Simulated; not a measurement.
# What other settings do to the phonons of CsH (model cell, started as wurtzite), part 2 of 2

Aim: a phonon run on CsH (model cell, started as wurtzite) at the usual settings, then tests of other inputs against it.

DFT PBEsol, scalar-relativistic, plane waves, PAW.

So far. Step 2 (The dispersion): Symmetry leaves 2 wavevectors to solve. The lowest mode among them, the acoustic zeros apart, lies at q = (0, -0.5, 0) and is real, 16.0 cm⁻¹.

The structure was built from a prototype and need not be the compound's stable phase.

## Step 3: Test: Fermi-Dirac smearing 0.025 eV

The change under test: Fermi-Dirac smearing 0.025 eV. Smearing changes how the states near the Fermi level or the gap screen a displacement. Against the base run the input also has no Raman tensors.

Input file input.yaml:

```yaml
crystal:
  lattice:
    - [5.2227573905, 3.1993e-06, 0.0]
    - [-2.6113814659, 4.5230389783, 0.0]
    - [0.0, 0.0, 6.2302656004]
  atoms:
    - { symbol: Cs, position: [0.3333333333, 0.6666666667, -0.0624688471] }
    - { symbol: Cs, position: [0.6666666667, 0.3333333333, 0.4375311529] }
    - { symbol: H, position: [0.3333333333, 0.6666666667, 0.4374688471] }
    - { symbol: H, position: [0.6666666667, 0.3333333333, 0.9374688471] }
kpoints:
  mp_grid: { grid: [6, 6, 4] }
hamiltonian:
  xc: pbesol
scf:
  occupations: { method: fermi_dirac, width: 0.025 }
output:
  eigenvalues: true
phonons:
  method: dfpt
  dielectric: true
  rigid_motions: translations
  qmesh: [2, 2, 1]
  temperatures: { t_max: 1000, t_step: 50 }
  qpath:
    path:
      - [[0.0, 0.0, 0.0], [0.5, 0.0, 0.0], [0.33333333, 0.33333333, 0.0], [0.0, 0.0, 0.0], [0.0, 0.0, 0.5], [0.5, 0.0, 0.5], [0.33333333, 0.33333333, 0.5], [0.0, 0.0, 0.5]]
      - [[0.5, 0.0, 0.5], [0.5, 0.0, 0.0]]
      - [[0.33333333, 0.33333333, 0.5], [0.33333333, 0.33333333, 0.0]]
    npoints: 10
```

Launch:

```sh
$ dft run input.yaml --threads 4 --pin off --max-ram 7168MiB --backend cpu --events-out ev --progress --plain --runs-dir out
```

Numbers of over 12 decimals in the logs are rounded to 6 here.

Log:

```text
[...]
Crystal: 4 atoms, lattice volume = 147.176 Å³
Basis set: ecut = 420 eV, 2907 PW (Γ), exchange–correlation on 72×72×96 points (8 copies of the dense FFT grid, shifted against one another)
Bands: 14, of which v1, the nominal top of the filled ones, is band 10 counted from 1 (9 counted from 0)
Symmetry: 12 space group operations
k-points: 47 of 144 (irreducible under 2 space group operations, time reversal used)
[...]
SCF iter   1: F=—  HF=-11203.469784 eV  |F-HF|=—  |Δ(HF+E_count)|=         —  Δρ=3.61e-3  dr2=1.79e-2  ethr=1.77e-3  ⟨swp⟩=6.3  Hψ=4255  notcnv=0
[...]
SCF iter   8: F=-11203.467723 eV  HF=-11203.467723 eV  |F-HF|=9.09e-12  |Δ(HF+E_count)|=   1.23e-9  Δρ=9.79e-8  dr2=8.63e-12  ethr=1.00e-12  ⟨swp⟩=7.8  Hψ=4095  notcnv=0
SCF 1 converged in 8 iterations: F = -11203.467723 eV  dr2 = 8.63e-12
[...]
Bands: 11, of which v1, the nominal top of the filled ones, is band 10 counted from 1 (9 counted from 0)
k-points: 36 of 216 (irreducible under 4 space group operations, time reversal used)
[...]
Eigensolver: Dense (36 Hₖ)
SCF iter   1: F=—  HF=-11203.466863 eV  |F-HF|=—  |Δ(HF+E_count)|=         —  Δρ=1.05e-4  dr2=3.24e-6  ethr=1.00e-1
[...]
SCF iter   3: F=-11203.466868 eV  HF=-11203.466868 eV  |F-HF|=5.49e-9  |Δ(HF+E_count)|=   1.57e-6  Δρ=2.26e-6  dr2=4.53e-9  ethr=4.64e-9
SCF 1 converged in 3 iterations: F = -11203.466868 eV  dr2 = 4.53e-9
[...]
NSCF: frozen V_eff on 21 k-points
[...]
SCF converged after 8 iterations
Free energy (F): -11203.467723 eV
[...]
Internal energy: -11203.467723 eV  (E = F + TS)
E sigma→0 (E₀):  -11203.467723 eV
Fermi energy:    3.761074 eV
[...]
--- Band table (eV; the first three rows and the last of 47) ---
  k-point 0: bands = [... 6 lower, -5.4751, -5.2856, 0.8902, 1.4061, 6.5520, 6.7240, 6.7240, 7.5586]
  k-point 1: bands = [... 6 lower, -5.5128, -5.4398, 1.2119, 1.5776, 6.4507, 6.4507, 6.6248, 7.0261]
  k-point 2: bands = [... 6 lower, -5.6029, -5.6029, 1.6736, 1.6736, 6.4931, 6.4931, 6.4931, 6.4931]
  k-point 46: bands = [... 6 lower, -5.5356, -5.3957, 1.9486, 2.0397, 5.3538, 5.7904, 6.7833, 7.0288]
[...]
ASR residual: 5.935e-5 → 0.000e0 eV/Å²; symmetrization residual: 1.249e-5 eV/Å²
  ASR residual per site (eV/Å²): 5.58e-5 5.58e-5 5.94e-5 5.94e-5
[...]
ε∞ (high-frequency dielectric tensor):
        2.727002     0.000000    -0.000000
        0.000000     2.727002     0.000000
       -0.000000     0.000000     2.868962
  ε⁰ (static dielectric tensor: ions relaxed, cell fixed):
        5.191633     0.000000     0.000000
        0.000000     5.191633    -0.000000
        0.000000    -0.000000     7.868017
  ε⁰ − ε∞ (ionic part):
        2.464630     0.000000     0.000000
        0.000000     2.464630    -0.000000
        0.000000    -0.000000     4.999055
[...]
Born effective charges Z* (e; rows j = field, columns β = displacement):
    site 0:
         0.96506    0.00000   -0.00000
         0.00000    0.96506   -0.00000
         0.00000    0.00000    1.12291
    site 1:
         0.96506    0.00000    0.00000
         0.00000    0.96506    0.00000
        -0.00000    0.00000    1.12291
    site 2:
        -0.96506   -0.00000    0.00000
        -0.00000   -0.96506    0.00000
        -0.00000   -0.00000   -1.12291
    site 3:
        -0.96506   -0.00000    0.00000
        -0.00000   -0.96506    0.00000
        -0.00000   -0.00000   -1.12291
  Z* charge neutrality: 1.279e-3 e pre-enforcement
  solved inside a basis spanned on kpoints, on 6×6×6 k-points, its susceptibility summed on 8×8×6: ε∞ is read to err by 6.6e-3, Z* by 1.0e-2 e (field_mesh: kpoints solves on kpoints); Z* is corrected for what the basis lacks
  optical modes at Γ without the LO–TO term, one row a degenerate level:
      ω (cm⁻¹)  modes    IR ((D/Å)²/amu)
         35.77      2             0.0000
         60.64      1             0.0000
        410.60      1            58.1572
        483.41      1             0.0000
        501.04      2             0.0000
        502.57      2            85.9110
  optical modes at Γ + LO–TO along q̂ = [1.0000, 0.0000, 0.0000]:
      ω (cm⁻¹)  modes    IR ((D/Å)²/amu)
         35.77      2             0.0000
         60.64      1             0.0000
        410.60      1            58.1572
        483.41      1             0.0000
        501.04      2             0.0000
        502.57      1            42.9555
        693.43      1            42.9555
  optical modes at Γ + LO–TO along q̂ = [0.0000, 1.0000, 0.0000]:
      ω (cm⁻¹)  modes    IR ((D/Å)²/amu)
         35.77      2             0.0000
         60.64      1             0.0000
        410.60      1            58.1572
        483.41      1             0.0000
        501.04      2             0.0000
        502.57      1            42.9555
        693.43      1            42.9555
  optical modes at Γ + LO–TO along q̂ = [0.0000, 0.0000, 1.0000]:
      ω (cm⁻¹)  modes    IR ((D/Å)²/amu)
         35.77      2             0.0000
         60.64      1             0.0000
        483.41      1             0.0000
        501.04      2             0.0000
        502.57      2            85.9110
        679.97      1            58.1572
--- Phonons (arbitrary-q DFPT): 2 irreducible q on the 2×2×1 mesh ---
[...]
interpolated dispersion: 94 rows × 12 modes
[...]
```

The job ended after 62 s (4 threads of Arm Neoverse V1, shared host; peak memory 0.88 GiB; 3.7 min of CPU time).

Numbers from this step:

| Item | Value |
| --- | --- |
| sum-rule residual before enforcement | 5.94e-5 eV/Å² |
| miss of the charge sum rule | 0.001279 e |
| estimated error of the dielectric tensor | 0.006573 |
| estimated error of the Born charges | 0.01005 e |
| mean static dielectric constant | 6.084 |

Frequencies (cm⁻¹) solved at each irreducible wavevector; negative means imaginary. Frequencies by wavevector, by row:

```tsv
q in reciprocal lattice units	star	mode 1	mode 2	mode 3	mode 4	mode 10	mode 11	mode 12
0 0 0	1	0	0	0	35.8	501	502.6	502.6
0 -0.5 0	3	16	35.8	47.5	48.4	482.6	605.9	618
```

Without the LO-TO term. Patterns of degenerate modes are one choice out of their space. Modes at Γ, with each element's share of the kinetic energy:

```tsv
mode	frequency (cm⁻¹)	symmetry	Cs %	H %
1	0.0	acoustic	99	1
2	0.0	acoustic	99	1
3	0.0	acoustic	99	1
4	35.8	E2	100	0
5	35.8	E2	100	0
6	60.6	B1	100	0
7	410.6	A1	1	99
8	483.4	B1	0	100
9	501.0	not assigned	0	100
10	501.0	not assigned	0	100
11	502.6	not assigned	1	99
12	502.6	not assigned	1	99
```

Displacements in mode 5 (35.8 cm⁻¹), the largest set to 1:
```
Cs1 -1.00 -0.09  0.00
Cs2  1.00  0.09  0.00
H3   0.79  0.07  0.00
H4  -0.79 -0.07  0.00
```

Displacements in mode 12 (502.6 cm⁻¹), the largest set to 1:
```
Cs1 -0.01 -0.01  0.00
Cs2 -0.01 -0.01  0.00
H3   1.00  0.96  0.00
H4   1.00  0.96  0.00
```

With Fermi-Dirac smearing 0.025 eV the modes on the same q mesh, paired by rank, move by less than 0.1 cm⁻¹. The gap is many times the width, so the smearing changes the occupations by next to nothing.

## Step 4: Test: SCF threshold 1e-07 eV

The change under test: SCF threshold 1e-07 eV. Left out, the threshold of a response run is 1e-10 eV or tighter, since second derivatives need a tighter ground state than energies do; the typed value is looser. Against the base run the input also has no Raman tensors.

Changes to input.yaml since step 3:

```diff
@@ -15,3 +15,4 @@
 scf:
-  occupations: { method: fermi_dirac, width: 0.025 }
+  occupations: { method: fixed }
+  convergence: { dr2_threshold: 1.0e-07 }
 output:
```

Log:

```text
[...]
Crystal: 4 atoms, lattice volume = 147.176 Å³
Basis set: ecut = 420 eV, 2907 PW (Γ), exchange–correlation on 72×72×96 points (8 copies of the dense FFT grid, shifted against one another)
Bands: 14, of which v1, the nominal top of the filled ones, is band 10 counted from 1 (9 counted from 0)
Symmetry: 12 space group operations
k-points: 47 of 144 (irreducible under 2 space group operations, time reversal used)
[...]
SCF iter   1: F=—  HF=-11203.469777 eV  |F-HF|=—  |Δ(HF+E_count)|=         —  Δρ=3.61e-3  dr2=1.78e-2  ethr=1.77e-3  ⟨swp⟩=4.8  Hψ=3275  notcnv=0  defer=86
[...]
SCF iter   6: F=-11203.467723 eV  HF=-11203.467723 eV  |F-HF|=1.84e-8  |Δ(HF+E_count)|=   9.91e-7  Δρ=2.56e-6  dr2=1.51e-8  ethr=5.00e-10  ⟨swp⟩=13.3  Hψ=6460  notcnv=0
SCF 1 converged in 6 iterations: F = -11203.467723 eV  dr2 = 1.51e-8
[...]
Bands: 11, of which v1, the nominal top of the filled ones, is band 10 counted from 1 (9 counted from 0)
k-points: 36 of 216 (irreducible under 4 space group operations, time reversal used)
[...]
Eigensolver: Dense (36 Hₖ)
SCF iter   1: F=—  HF=-11203.466862 eV  |F-HF|=—  |Δ(HF+E_count)|=         —  Δρ=1.06e-4  dr2=3.29e-6  ethr=1.00e-1
[...]
SCF iter   3: F=-11203.466868 eV  HF=-11203.466868 eV  |F-HF|=8.04e-9  |Δ(HF+E_count)|=   1.59e-6  Δρ=2.46e-6  dr2=4.27e-9  ethr=4.59e-9
SCF 1 converged in 3 iterations: F = -11203.466868 eV  dr2 = 4.27e-9
[...]
SCF converged after 6 iterations
Free energy (F): -11203.467723 eV
[...]
Internal energy: -11203.467723 eV  (E = F + TS)
E sigma→0 (E₀):  -11203.467723 eV
Fermi energy:    2.343264 eV
[...]
--- Band table (eV; the first three rows and the last of 47) ---
  k-point 0: bands = [... 6 lower, -5.4752, -5.2857, 0.8901, 1.4060, 6.5516, 6.7239, 6.7239, 7.5585]
  k-point 1: bands = [... 6 lower, -5.5128, -5.4399, 1.2117, 1.5775, 6.4506, 6.4506, 6.6245, 7.0260]
  k-point 2: bands = [... 6 lower, -5.6030, -5.6030, 1.6735, 1.6735, 6.4930, 6.4930, 6.4930, 6.4930]
  k-point 46: bands = [... 6 lower, -5.5356, -5.3958, 1.9485, 2.0396, 5.3536, 5.7902, 6.7832, 7.0287]
[...]
ASR residual: 1.824e-3 → 0.000e0 eV/Å²; symmetrization residual: 1.249e-5 eV/Å²
  ASR residual per site (eV/Å²): 1.82e-3 1.82e-3 1.52e-3 1.52e-3
[...]
ε∞ (high-frequency dielectric tensor):
        2.727018     0.000000    -0.000000
        0.000000     2.727018     0.000000
       -0.000000     0.000000     2.868972
  ε⁰ (static dielectric tensor: ions relaxed, cell fixed):
        5.191279     0.000000    -0.000000
        0.000000     5.191279     0.000000
       -0.000000     0.000000     7.868219
  ε⁰ − ε∞ (ionic part):
        2.464261     0.000000    -0.000000
        0.000000     2.464261     0.000000
       -0.000000     0.000000     4.999247
[...]
Born effective charges Z* (e; rows j = field, columns β = displacement):
    site 0:
         0.96497    0.00000   -0.00000
         0.00000    0.96497    0.00000
         0.00000   -0.00000    1.12294
    site 1:
         0.96497    0.00000    0.00000
         0.00000    0.96497    0.00000
        -0.00000    0.00000    1.12294
    site 2:
        -0.96497   -0.00000   -0.00000
        -0.00000   -0.96497   -0.00000
        -0.00000   -0.00000   -1.12294
    site 3:
        -0.96497   -0.00000   -0.00000
        -0.00000   -0.96497   -0.00000
        -0.00000   -0.00000   -1.12294
  Z* charge neutrality: 1.774e-3 e pre-enforcement
[...]
optical modes at Γ without the LO–TO term, one row a degenerate level:
      ω (cm⁻¹)  modes    IR ((D/Å)²/amu)
         35.77      2             0.0000
         60.64      1             0.0000
        410.60      1            58.1604
        483.41      1             0.0000
        501.03      2             0.0000
        502.56      2            85.8963
  optical modes at Γ + LO–TO along q̂ = [1.0000, 0.0000, 0.0000]:
      ω (cm⁻¹)  modes    IR ((D/Å)²/amu)
         35.77      2             0.0000
         60.64      1             0.0000
        410.60      1            58.1604
        483.41      1             0.0000
        501.03      2             0.0000
        502.56      1            42.9482
        693.40      1            42.9482
  optical modes at Γ + LO–TO along q̂ = [0.0000, 1.0000, 0.0000]:
      ω (cm⁻¹)  modes    IR ((D/Å)²/amu)
         35.77      2             0.0000
         60.64      1             0.0000
        410.60      1            58.1604
        483.41      1             0.0000
        501.03      2             0.0000
        502.56      1            42.9482
        693.40      1            42.9482
  optical modes at Γ + LO–TO along q̂ = [0.0000, 0.0000, 1.0000]:
      ω (cm⁻¹)  modes    IR ((D/Å)²/amu)
         35.77      2             0.0000
         60.64      1             0.0000
        483.41      1             0.0000
        501.03      2             0.0000
        502.56      2            85.8963
        679.98      1            58.1604
--- Phonons (arbitrary-q DFPT): 2 irreducible q on the 2×2×1 mesh ---
[...]
interpolated dispersion: 94 rows × 12 modes
[...]
```

It took 63 s on 4 threads; peak memory 0.88 GiB; 3.9 min of CPU time.

This step gave:

```yaml
sum_rule_residual_before_enforcement: 0.001824 eV/Å²
miss_of_the_charge_sum_rule: 0.001774 e
estimated_error_of_the_dielectric_tensor: 0.006570
estimated_error_of_the_born_charges: 0.01994 e
```

Frequencies (cm⁻¹) solved at each irreducible wavevector; negative means imaginary. Frequencies by wavevector, by row:

```tsv
q in reciprocal lattice units	star	mode 1	mode 2	mode 3	mode 4	mode 10	mode 11	mode 12
0 0 0	1	0	0	0	35.8	501	502.6	502.6
0 -0.5 0	3	16	35.8	47.5	48.4	482.6	605.9	618
```

Without the LO-TO term. Patterns of degenerate modes are one choice out of their space. Modes at Γ, with each element's share of the kinetic energy:

(Unchanged from step 3.)

With SCF threshold 1e-07 eV the modes on the same q mesh, paired by rank, move by less than 0.1 cm⁻¹.

## Step 5: Test: finite displacements in the unit cell alone

The change under test: finite displacements in the unit cell alone. Against the base run the input also has no Raman tensors and a cap on SCF iterations.

input.yaml, the sections that differ from step 4:

```yaml
scf:
  occupations: { method: fixed }
  max_iter: 50
phonons:
  method: fd
  dielectric: true
  rigid_motions: translations
# crystal, kpoints, hamiltonian, output: as in step 4
```

Log:

```text
Error: invalid value for `phonons.supercell`: required by the finite-displacement method on a deck with neither qmesh nor qpoints — the diagonal repeat sets the real-space truncation of the force constants; set supercell: [n1, n2, n3], or qmesh: [n1, n2, n3] to solve the wavevectors of that mesh each in its own smallest supercell, or method: dfpt for the supercell-free response
```

Run time: 0.01 s. Hardware: 4 threads; peak memory 0.12 GiB.

The program refused the input before any cycle.

The program's message: “Error: invalid value for `phonons.supercell`: required by the finite-displacement method on a deck with neither qmesh nor qpoints — the diagonal repeat sets the real-space truncation of the force cons …”

The fault put into the input: finite displacements without a supercell.

## Step 6: Results

| Property | Result |
| --- | --- |
| highest optical mode at the zone centre (no LO-TO term), base | 503 cm⁻¹ |
| lowest optical zone-centre mode, base | 35.8 cm⁻¹ |
| highest optical mode at the zone centre (no LO-TO term), Fermi-Dirac smearing 0.025 eV | 503 cm⁻¹ |
| lowest optical zone-centre mode, Fermi-Dirac smearing 0.025 eV | 35.8 cm⁻¹ |
| highest optical mode at the zone centre (no LO-TO term), SCF threshold 1e-07 eV | 503 cm⁻¹ |
| lowest optical zone-centre mode, SCF threshold 1e-07 eV | 35.8 cm⁻¹ |

In words: With Fermi-Dirac smearing 0.025 eV the modes on the same q mesh, paired by rank, move by less than 0.1 cm⁻¹. The gap is many times the width, so the smearing changes the occupations by next to nothing. With SCF threshold 1e-07 eV the modes on the same q mesh, paired by rank, move by less than 0.1 cm⁻¹. With finite displacements in the unit cell alone the run was refused at the start: finite displacements without a supercell. The q mesh is too sparse to interpolate, so only the solved wavevectors are given. The relaxed cell left the space group of the starting entry, even within 0.1 Å, so it may not be the phase that the entry, or a measurement on it, describes. The program warns that the interpolation holds no quadrupole term, so branches close to Γ can be off in this crystal. Spin-orbit coupling is left out, which can matter for the heavy elements here. The starting cell was built on a prototype and not taken from a measurement, so the phase need not exist. These are harmonic frequencies at zero temperature: anharmonic shifts, linewidths and thermal expansion are left out.

[Logs are printed without paths, hosts, clocks, repeated set-up lines and the standing remarks that a program may print on its own settings, such as how far it seeks lower states.]

[Hosts, paths, dates, database ids (printed as entryN), source tags and the programs' standing remarks are cut or masked in the printed files.]
